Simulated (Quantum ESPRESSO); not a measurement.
# MgI2 (invented, fluorite type): deformation potentials from strained cells

What does a small strain do to the gap and valleys of MgI2 (invented, fluorite type)? The cell was relaxed beforehand at this level; its volume lies 23.7 % over that of the starting entry.

Calculated with Quantum ESPRESSO 7.5; DFT PBE, scalar-relativistic, plane waves, GBRV ultrasoft pseudopotentials.

## (1) The starting structure

Symmetry: Fm-3m, No. 225, cubic system. Conventional cell: a = 7.528 Å, b = 7.528 Å, c = 7.528 Å, α = 90.00°, β = 90.00°, γ = 90.00°. Mg has 8 I at 3.26 Å nearest. Nearest to I lie 4 Mg at 3.26 Å. Farther neighbours and most contacts between anions are not listed.

## (2) Ground state

The self-consistent density of the unstrained cell, on which its band runs build.

scf.in

```
&control
   calculation = 'scf'
   prefix = 'x'
   outdir = './tmp'
   pseudo_dir = './pseudo'
   tprnfor = .true.
   tstress = .true.
/
&system
   ibrav = 0
   nat = 3
   ntyp = 2
   ecutwfc = 45.0
   ecutrho = 270.0
   occupations = 'fixed'
   nbnd = 14
/
&electrons
   conv_thr = 1.0d-12
   mixing_beta = 0.7
   electron_maxstep = 100
/
ATOMIC_SPECIES
 Mg     24.3050  Mg.upf
 I     126.9045  I.upf
CELL_PARAMETERS angstrom
     0.000000000    3.763821649    3.763821649
     3.763821649    0.000000000    3.763821649
     3.763821649    3.763821649    0.000000000
ATOMIC_POSITIONS crystal
 Mg     0.000000000   0.000000000   0.000000000
 I      0.250000000   0.250000000   0.250000000
 I      0.750000000   0.750000000   0.750000000
K_POINTS automatic
 8 8 8 0 0 0
```

Run with:

```
$ OMP_NUM_THREADS=1 mpirun -n 4 pw.x -nk 4 -in scf.in > scf.out
```

What it wrote:

```text
Program PWSCF v.7.5

     This program is part of the open-source Quantum ESPRESSO suite
     for quantum simulation of materials; please cite
         "P. Giannozzi et al., J. Phys.:Condens. Matter 21 395502 (2009);
         "P. Giannozzi et al., J. Phys.:Condens. Matter 29 465901 (2017);
         "P. Giannozzi et al., J. Chem. Phys. 152 154105 (2020);
     in publications or presentations arising from this work. More details at

     Message from routine setup:
[...]
Total force =     0.000000     Total SCF correction =     0.000000

     Computing stress (Cartesian axis) and pressure

          total   stress  (Ry/bohr**3)                   (kbar)     P=        0.04
[...]
0.00000000   0.00000027   0.00000000            0.00        0.04        0.00
   0.00000000   0.00000000   0.00000027            0.00        0.00        0.04

     Writing all to output data dir ./tmp/x.save/ :
     XML data file, charge density, pseudopotentials, collected wavefunctions

   JOB DONE.
[key lines of the parts left out:]
!    total energy              =    -256.76389343 Ry
convergence has been achieved in  10 iterations
```

Elapsed: 16 s, on 4 MPI ranks of Arm Neoverse V1, shared host; peak memory 0.13 GiB.

This step gave:

```yaml
free_energy: -3493.4507 eV
energy_per_atom: -1164.4836 eV
volume_per_atom: 35.55 Å³
pressure: 0.004 GPa
gap_on_the_ground_state_mesh: 0.5878 eV
```

At this level the gap is 0.59 eV on the k-mesh of the self-consistent run, which can miss the band edges.

## (3) Curvature at the band edges

Central differences along 13 directions give the curvature at each extremum. Two step lengths are used, which the caption names.

bands.in

```
&control
  verbosity = 'high'
   calculation = 'bands'
   prefix = 'x'
   outdir = './tmp'
   pseudo_dir = './pseudo'
/
&system
  nbnd = 21
   ibrav = 0
   nat = 3
   ntyp = 2
   ecutwfc = 45.0
   ecutrho = 270.0
   occupations = 'fixed'
/
&electrons
  diago_full_acc = .true.
  diago_thr_init = 1.0d-9
   conv_thr = 1.0d-12
   mixing_beta = 0.7
   electron_maxstep = 100
/
ATOMIC_SPECIES
 Mg     24.3050  Mg.upf
 I     126.9045  I.upf
CELL_PARAMETERS angstrom
     0.000000000    3.763821649    3.763821649
     3.763821649    0.000000000    3.763821649
     3.763821649    3.763821649    0.000000000
ATOMIC_POSITIONS crystal
 Mg     0.000000000   0.000000000   0.000000000
 I      0.250000000   0.250000000   0.250000000
 I      0.750000000   0.750000000   0.750000000
K_POINTS crystal
 159
   0.000000000  0.000000000  0.000000000 1
   0.000000000  0.004792247  0.004792247 1
   0.004792247  0.000000000  0.004792247 1
   0.004792247  0.004792247  0.000000000 1
   0.003388630  0.003388630  0.006777260 1
  -0.003388630  0.003388630  0.000000000 1
   0.003388630  0.006777260  0.003388630 1
  -0.003388630  0.000000000  0.003388630 1
      [... 151 more points cut here ...]
```

Run with:

```
$ OMP_NUM_THREADS=1 mpirun -n 4 pw.x -nk 4 -in bands.in > bands.out
```

What it wrote:

```text
[banner, memory and clock lines left out]
Program PWSCF v.7.5

     Atomic positions and unit cell read from directory:
     ./tmp/x.save/

     Message from routine setup:
     using ibrav=0 with symmetry is DISCOURAGED, use correct ibrav instead

     G-vector sticks info

     bravais-lattice index     =            0
     lattice parameter (alat)  =      10.0587  a.u.
     unit-cell volume          =     719.6374 (a.u.)^3
     number of atoms/cell      =            3
     number of atomic types    =            2
     number of electrons       =        24.00
[...]
9.3115   9.3124  10.6851  15.9793  15.9793

          k =-0.0000 0.0068 0.0000 (  3695 PWs)   bands (ev):

[...]
9.3115   9.3124  10.6851  15.9793  15.9793

          k = 0.0000-0.0000 0.0068 (  3695 PWs)   bands (ev):

[...]
9.3115   9.3124  10.6851  15.9793  15.9793

     [... levels at further points cut ...]
          k =-0.6680-0.0391-0.0391 (  3652 PWs)   bands (ev):

   -73.1980 -39.9506 -39.9506 -39.9506  -8.2406  -7.7467  -0.6683   0.3996
     0.4071   3.5528   3.5699   4.0548   5.2227   8.2335  10.1747  10.4503
    10.8706  11.0236  11.4446  12.7540  12.9394

     XML data file, pseudopotentials, collected wavefunctions
```

Run time: 58 s. Hardware: 4 MPI ranks; peak memory 0.1 GiB.

Numbers from this step:

| Quantity | Value |
| --- | --- |
| gap | 0.5878 eV |
| least direct gap at the extrema | 1.084 eV |

Principal masses from central differences at 0.008 and 0.03 1/Å; none where several bands meet, where no mass tensor could be fitted or where the gap at the point is too small for a parabola; 0.04 and 0.08 1/Å away from Γ, extrapolated to zero step, since the plane-wave count jumps with k. Band extrema:

```tsv
band	point	k1	k2	k3	valleys in the zone	degeneracy	E - E_VBM (eV)	direct gap there (eV)	m1 (m_e)	m2 (m_e)	m3 (m_e)	DOS mass of one valley (m_e)	conductivity mass (m_e)	non-parabolicity (1/eV)
conduction	Γ	0	0	0	1	1	0.5878	1.681	0.158	0.158	0.158	0.158	0.158	-
conduction	X	0	0.5	0.5	3	1	1.084	1.084	0.424	0.424	1.71	0.674	0.565	-
valence	X	0	0.5	0.5	3	1	0	1.084	0.245	2.1	2.1	1.03	0.596	-
```

The refined gap is 0.588 eV, within a few meV of the value on the ground-state mesh. Spin–orbit coupling is left out, and with these heavy atoms it can move the edges and change the masses.

## (4) Ground state of the strained cell: uniform, +1 %

Uniform scaling of the cell gives the volume potentials and the stiffness against it.

The cell differs from the one that the last finished run ended in (a 5.323 → 5.376 Å, b 5.323 → 5.376 Å, c 5.323 → 5.376 Å).

scf.in: that of step 2 with these lines changed.

```diff
@@ -18,3 +18,3 @@
 &electrons
-   conv_thr = 1.0d-12
+   conv_thr = 1.0d-10
    mixing_beta = 0.7
@@ -26,5 +26,5 @@
 CELL_PARAMETERS angstrom
-     0.000000000    3.763821649    3.763821649
-     3.763821649    0.000000000    3.763821649
-     3.763821649    3.763821649    0.000000000
+     0.000000000    3.801459865    3.801459865
+     3.801459865    0.000000000    3.801459865
+     3.801459865    3.801459865    0.000000000
 ATOMIC_POSITIONS crystal
@@ -34,2 +34,2 @@
 K_POINTS automatic
- 8 8 8 0 0 0
+ 6 6 6 0 0 0
```

Run with:

```
$ OMP_NUM_THREADS=1 mpirun -n 4 pw.x -nk 4 -in scf.in > scf.out
```

What it wrote:

```text
[banner, memory and clock lines left out]
Program PWSCF v.7.5

     Message from routine setup:
     using ibrav=0 with symmetry is DISCOURAGED, use correct ibrav instead

     G-vector sticks info

     bravais-lattice index     =            0
     lattice parameter (alat)  =      10.1593  a.u.
     unit-cell volume          =     741.4431 (a.u.)^3
     number of atoms/cell      =            3
     number of atomic types    =            2
     number of electrons       =        24.00
[...]
atom    3 type  2   force =     0.00000000    0.00000000    0.00000000

     Total force =     0.000000     Total SCF correction =     0.000000

     Computing stress (Cartesian axis) and pressure

          total   stress  (Ry/bohr**3)                   (kbar)     P=       -7.97
[...]
-0.00000000  -0.00005417   0.00000000           -0.00       -7.97        0.00
   0.00000000   0.00000000  -0.00005417            0.00        0.00       -7.97

     XML data file, charge density, pseudopotentials, collected wavefunctions
[key lines of the parts left out:]
!    total energy              =    -256.76328540 Ry
convergence has been achieved in   8 iterations
```

Wall time 9.1 s (4 MPI ranks); peak memory 0.2 GiB; 36 s of CPU time.

The run ends at a pressure of -0.80 GPa.

## (5) Strained cell: uniform, +1 %

The levels at the band extrema in this cell.

bands.in

```
&control
  verbosity = 'high'
   calculation = 'bands'
   prefix = 'x'
   outdir = './tmp'
   pseudo_dir = './pseudo'
/
&system
  nbnd = 18
   ibrav = 0
   nat = 3
   ntyp = 2
   ecutwfc = 45.0
   ecutrho = 270.0
   occupations = 'fixed'
/
&electrons
  diago_full_acc = .true.
  diago_thr_init = 1.0d-9
   conv_thr = 1.0d-10
   mixing_beta = 0.7
   electron_maxstep = 100
/
ATOMIC_SPECIES
 Mg     24.3050  Mg.upf
 I     126.9045  I.upf
CELL_PARAMETERS angstrom
     0.000000000    3.801459865    3.801459865
     3.801459865    0.000000000    3.801459865
     3.801459865    3.801459865    0.000000000
ATOMIC_POSITIONS crystal
 Mg     0.000000000   0.000000000   0.000000000
 I      0.250000000   0.250000000   0.250000000
 I      0.750000000   0.750000000   0.750000000
K_POINTS crystal
 7
   0.000000000  0.000000000  0.000000000 1
   0.000000000  0.500000000  0.500000000 1
   0.500000000  0.000000000  0.500000000 1
   0.500000000  0.500000000  0.000000000 1
   0.000000000  0.500000000  0.500000000 1
   0.500000000  0.000000000  0.500000000 1
   0.500000000  0.500000000  0.000000000 1
```

Run with:

```
$ OMP_NUM_THREADS=1 mpirun -n 4 pw.x -nk 4 -in bands.in > bands.out
```

What it wrote:

```text
[banner, memory and clock lines left out]
Program PWSCF v.7.5

     Atomic positions and unit cell read from directory:
     ./tmp/x.save/

     Message from routine setup:
     using ibrav=0 with symmetry is DISCOURAGED, use correct ibrav instead

     G-vector sticks info

     bravais-lattice index     =            0
     lattice parameter (alat)  =      10.1593  a.u.
     unit-cell volume          =     741.4431 (a.u.)^3
     number of atoms/cell      =            3
     number of atomic types    =            2
     number of electrons       =        24.00
[...]
-73.5551 -40.3071 -40.3070 -40.3070  -8.4494  -7.9857  -0.8300   0.2273
[...]
10.2021  10.7302

          k = 0.0000 0.7071 0.0000 (  3812 PWs)   bands (ev):

[...]
10.2021  10.7302

          k = 0.0000 0.0000 0.7071 (  3812 PWs)   bands (ev):

[...]
10.2021  10.7302

     [... levels at further points cut ...]
          k = 0.0000 0.0000 0.7071 (  3812 PWs)   bands (ev):

   -73.5551 -40.3071 -40.3070 -40.3070  -8.4494  -7.9857  -0.8300   0.2273
     0.2273   3.2979   3.2979   3.7600   4.9040   7.8188  10.1477  10.1477
    10.2021  10.7302

     XML data file, pseudopotentials, collected wavefunctions
```

Wall time 2.9 s (4 MPI ranks); peak memory 0.2 GiB.

From the highest filled level of the list; bands 1 to 12 are filled. Levels at the listed points:

```tsv
k1	k2	k3	band 10 (eV)	band 11 (eV)	band 12 (eV)	band 13 (eV)	band 14 (eV)	band 15 (eV)
0	0	0	-1.033	-1.033	-1.033	0.5335	3.222	3.222
0	0.5	0.5	-0.4621	-0.4621	0	1.144	4.059	6.388
0.5	0	0.5	-0.4621	-0.4621	0	1.144	4.059	6.388
0.5	0.5	0	-0.4621	-0.4621	0	1.144	4.059	6.388
0	0.5	0.5	-0.4621	-0.4621	0	1.144	4.059	6.388
0.5	0	0.5	-0.4621	-0.4621	0	1.144	4.059	6.388
0.5	0.5	0	-0.4621	-0.4621	0	1.144	4.059	6.388
```

## (6) Ground state of the strained cell: uniform, -1 %

The opposite sign, so that central differences cancel the even orders.

The cell differs from the one that the last finished run ended in (a 5.376 → 5.270 Å, b 5.376 → 5.270 Å, c 5.376 → 5.270 Å).

scf.in: that of step 4 with these lines changed.

```diff
@@ -26,5 +26,5 @@
 CELL_PARAMETERS angstrom
-     0.000000000    3.801459865    3.801459865
-     3.801459865    0.000000000    3.801459865
-     3.801459865    3.801459865    0.000000000
+     0.000000000    3.726183433    3.726183433
+     3.726183433    0.000000000    3.726183433
+     3.726183433    3.726183433    0.000000000
 ATOMIC_POSITIONS crystal
```

Run with:

```
$ OMP_NUM_THREADS=1 mpirun -n 4 pw.x -nk 4 -in scf.in > scf.out
```

What it wrote:

```text
[banner, memory and clock lines left out]
Program PWSCF v.7.5

     Message from routine setup:
     using ibrav=0 with symmetry is DISCOURAGED, use correct ibrav instead

     G-vector sticks info

     bravais-lattice index     =            0
     lattice parameter (alat)  =       9.9581  a.u.
     unit-cell volume          =     698.2634 (a.u.)^3
     number of atoms/cell      =            3
     number of atomic types    =            2
     number of electrons       =        24.00
[...]
atom    3 type  2   force =     0.00000000   -0.00000000    0.00000000

     Total force =     0.000000     Total SCF correction =     0.000000

     Computing stress (Cartesian axis) and pressure

          total   stress  (Ry/bohr**3)                   (kbar)     P=        9.33
[...]
0.00000000   0.00006345  -0.00000000            0.00        9.33       -0.00
  -0.00000000  -0.00000000   0.00006345           -0.00       -0.00        9.33

     XML data file, charge density, pseudopotentials, collected wavefunctions
[key lines of the parts left out:]
!    total energy              =    -256.76319462 Ry
convergence has been achieved in   8 iterations
```

Run time: 8.9 s. Hardware: 4 MPI ranks; peak memory 0.2 GiB; 35 s of CPU time.

The run ends at a pressure of 0.93 GPa.

## (7) Strained cell: uniform, -1 %

bands.in: that of step 5 with these lines changed.

```diff
@@ -27,5 +27,5 @@
 CELL_PARAMETERS angstrom
-     0.000000000    3.801459865    3.801459865
-     3.801459865    0.000000000    3.801459865
-     3.801459865    3.801459865    0.000000000
+     0.000000000    3.726183433    3.726183433
+     3.726183433    0.000000000    3.726183433
+     3.726183433    3.726183433    0.000000000
 ATOMIC_POSITIONS crystal
```

Run with:

```
$ OMP_NUM_THREADS=1 mpirun -n 4 pw.x -nk 4 -in bands.in > bands.out
```

What it wrote:

```text
[banner, memory and clock lines left out]
Program PWSCF v.7.5

     Atomic positions and unit cell read from directory:
     ./tmp/x.save/

     Message from routine setup:
     using ibrav=0 with symmetry is DISCOURAGED, use correct ibrav instead

     G-vector sticks info

     bravais-lattice index     =            0
     lattice parameter (alat)  =       9.9581  a.u.
     unit-cell volume          =     698.2634 (a.u.)^3
     number of atoms/cell      =            3
     number of atomic types    =            2
     number of electrons       =        24.00
[...]
-72.8318 -39.5852 -39.5852 -39.5852  -8.0273  -7.4860  -0.5549   0.5579
[...]
10.9762  11.2789

          k = 0.0000 0.7071 0.0000 (  3572 PWs)   bands (ev):

[...]
10.9762  11.2789

          k = 0.0000 0.0000 0.7071 (  3572 PWs)   bands (ev):

[...]
10.9762  11.2789

     [... levels at further points cut ...]
          k = 0.0000 0.0000 0.7071 (  3572 PWs)   bands (ev):

   -72.8318 -39.5852 -39.5852 -39.5852  -8.0273  -7.4860  -0.5549   0.5579
     0.5579   3.9241   3.9241   4.4471   5.4599   8.5733  10.9319  10.9319
    10.9762  11.2789

     XML data file, pseudopotentials, collected wavefunctions
```

Elapsed: 2.8 s, on 4 MPI ranks; peak memory 0.2 GiB.

From the highest filled level of the list; bands 1 to 12 are filled. Levels at the listed points:

```tsv
k1	k2	k3	band 10 (eV)	band 11 (eV)	band 12 (eV)	band 13 (eV)	band 14 (eV)	band 15 (eV)
0	0	0	-1.158	-1.158	-1.158	0.6443	3.046	3.046
0	0.5	0.5	-0.523	-0.523	0	1.013	4.126	6.485
0.5	0	0.5	-0.523	-0.523	0	1.013	4.126	6.485
0.5	0.5	0	-0.523	-0.523	0	1.013	4.126	6.485
0	0.5	0.5	-0.523	-0.523	0	1.013	4.126	6.485
0.5	0	0.5	-0.523	-0.523	0	1.013	4.126	6.485
0.5	0.5	0	-0.523	-0.523	0	1.013	4.126	6.485
```

## (8) Ground state of the strained cell: along z, +1 %

A stretch along z lowers the symmetry: it can split degenerate edges and shift valleys on the z axis against those on x and y.

The cell differs from the one that the last finished run ended in (a 5.270 → 5.350 Å, b 5.270 → 5.350 Å, c 5.270 → 5.323 Å, γ 60.0 → 59.7°).

scf.in: that of step 6 with these lines changed.

```diff
@@ -26,5 +26,5 @@
 CELL_PARAMETERS angstrom
-     0.000000000    3.726183433    3.726183433
-     3.726183433    0.000000000    3.726183433
-     3.726183433    3.726183433    0.000000000
+     0.000000000    3.763821649    3.801459865
+     3.763821649    0.000000000    3.801459865
+     3.763821649    3.763821649    0.000000000
 ATOMIC_POSITIONS crystal
```

Run with:

```
$ OMP_NUM_THREADS=1 mpirun -n 4 pw.x -nk 4 -in scf.in > scf.out
```

What it wrote:

```text
[banner, memory and clock lines left out]
Program PWSCF v.7.5

     Message from routine setup:
     using ibrav=0 with symmetry is DISCOURAGED, use correct ibrav instead

     G-vector sticks info

     bravais-lattice index     =            0
     lattice parameter (alat)  =      10.1091  a.u.
     unit-cell volume          =     726.8337 (a.u.)^3
     number of atoms/cell      =            3
     number of atomic types    =            2
     number of electrons       =        24.00
[...]
atom    3 type  2   force =     0.00000000   -0.00000000    0.00000000

     Total force =     0.000000     Total SCF correction =     0.000000

     Computing stress (Cartesian axis) and pressure

          total   stress  (Ry/bohr**3)                   (kbar)     P=       -2.71
[...]
0.00000000   0.00000010  -0.00000000            0.00        0.01       -0.00
   0.00000000  -0.00000000  -0.00005537            0.00       -0.00       -8.14

     XML data file, charge density, pseudopotentials, collected wavefunctions
[key lines of the parts left out:]
!    total energy              =    -256.76367694 Ry
convergence has been achieved in   8 iterations
```

Wall time 13 s (4 MPI ranks); peak memory 0.2 GiB; 53 s of CPU time.

The run ends at a pressure of -0.27 GPa.

## (9) Strained cell: along z, +1 %

bands.in: that of step 7 with these lines changed.

```diff
@@ -27,5 +27,5 @@
 CELL_PARAMETERS angstrom
-     0.000000000    3.726183433    3.726183433
-     3.726183433    0.000000000    3.726183433
-     3.726183433    3.726183433    0.000000000
+     0.000000000    3.763821649    3.801459865
+     3.763821649    0.000000000    3.801459865
+     3.763821649    3.763821649    0.000000000
 ATOMIC_POSITIONS crystal
```

Run with:

```
$ OMP_NUM_THREADS=1 mpirun -n 4 pw.x -nk 4 -in bands.in > bands.out
```

What it wrote:

```text
[banner, memory and clock lines left out]
Program PWSCF v.7.5

     Atomic positions and unit cell read from directory:
     ./tmp/x.save/

     Message from routine setup:
     using ibrav=0 with symmetry is DISCOURAGED, use correct ibrav instead

     G-vector sticks info

     bravais-lattice index     =            0
     lattice parameter (alat)  =      10.1091  a.u.
     unit-cell volume          =     726.8337 (a.u.)^3
     number of atoms/cell      =            3
     number of atomic types    =            2
     number of electrons       =        24.00
[...]
-73.3187 -40.0716 -40.0716 -40.0702  -8.3001  -7.8341  -0.7413   0.3055
[...]
10.4590  10.9120

          k = 0.0000 0.7107 0.0000 (  3712 PWs)   bands (ev):

[...]
10.4590  10.9120

          k = 0.0000 0.0000 0.7036 (  3708 PWs)   bands (ev):

[...]
10.4521  10.9070

     [... levels at further points cut ...]
          k = 0.0000 0.0000 0.7036 (  3708 PWs)   bands (ev):

   -73.3187 -40.0715 -40.0715 -40.0703  -8.3343  -7.8006  -0.7389   0.3417
     0.3417   3.5201   3.5201   3.9302   5.1253   8.0862  10.3969  10.3969
    10.4521  10.9070

     XML data file, pseudopotentials, collected wavefunctions
```

Elapsed: 2.7 s, on 4 MPI ranks; peak memory 0.2 GiB; 11 s of CPU time.

From the highest filled level of the list; bands 1 to 12 are filled. Levels at the listed points:

```tsv
k1	k2	k3	band 10 (eV)	band 11 (eV)	band 12 (eV)	band 13 (eV)	band 14 (eV)	band 15 (eV)
0	0	0	-1.18	-1.06	-1.06	0.5408	3.138	3.14
0	0.5	0.5	-0.5739	-0.461	0	1.059	4.041	6.345
0.5	0	0.5	-0.5739	-0.461	0	1.059	4.041	6.345
0.5	0.5	0	-0.4898	-0.4898	-0.0797	1.115	4.076	6.387
0	0.5	0.5	-0.5739	-0.461	0	1.059	4.041	6.345
0.5	0	0.5	-0.5739	-0.461	0	1.059	4.041	6.345
0.5	0.5	0	-0.4898	-0.4898	-0.0797	1.115	4.076	6.387
```

(Part 1 of 2 ends here.)

[Launcher and loader lines and one remark on files are left out of these logs.]

[Logs are printed without paths, hosts, clocks, repeated set-up lines and the standing remarks that a program may print on its own settings, such as how far it seeks lower states.]

[Hosts, paths, dates, database ids (printed as entryN), source tags and the programs' standing remarks are cut or masked in the printed files.]
